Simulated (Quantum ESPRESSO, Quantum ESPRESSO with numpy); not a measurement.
Computed results, one entry a study.

```json
{"subject": "Band extrema and thermoelectric coefficients of AlN (2H polytype, cell built by hand)", "lattice_ang": [[3.1149, 0.0, 0.0], [-1.5575, 2.6976, 0.0], [0.0, 0.0, 4.9884]], "atoms": [["Al", 0.3333, 0.6667, 0.9966], ["Al", 0.6667, 0.3333, 0.4966], ["N", 0.3333, 0.6667, 0.3784], ["N", 0.6667, 0.3333, 0.8784]], "method": "DFT PBEsol, scalar-relativistic, plane waves, GBRV ultrasoft pseudopotentials", "program": "Quantum ESPRESSO 7.5 and Quantum ESPRESSO with numpy post-processing", "settings_of_one_run": "cutoff 45 Ry, 9×9×4 k-mesh, fixed occupations, SCF threshold 1.00e-11 Ry", "cost": "8 runs, 55 s in all on 4 MPI ranks of Intel Xeon at 2.70GHz, shared host (the runs of this entry)", "notes": "Semilocal functionals usually give gaps that are too small, and light masses that are too light along with them. The cell was built by hand with ideal stacking and relaxed free-standing, without a substrate.", "results": {"gap": "4.076 eV, direct", "valence_band_maximum": "Γ", "conduction_band_minimum": "Γ", "electron_masses_m": "0.287, 0.299, 0.299", "hole_masses_m": "0.241, 4.44, 4.44", "seebeck_coefficient_at_300_k_p_type_1e19_cm_minus3_x_y_z": "383, 383, 343 µV/K"}}
```

[Launcher and loader lines and one remark on files are left out of these logs.]

[Logs are printed without paths, hosts, clocks, repeated set-up lines and the standing remarks that a program may print on its own settings, such as how far it seeks lower states.]

[Hosts, paths, dates, database ids (printed as entryN), source tags and the programs' standing remarks are cut or masked in the printed files.]
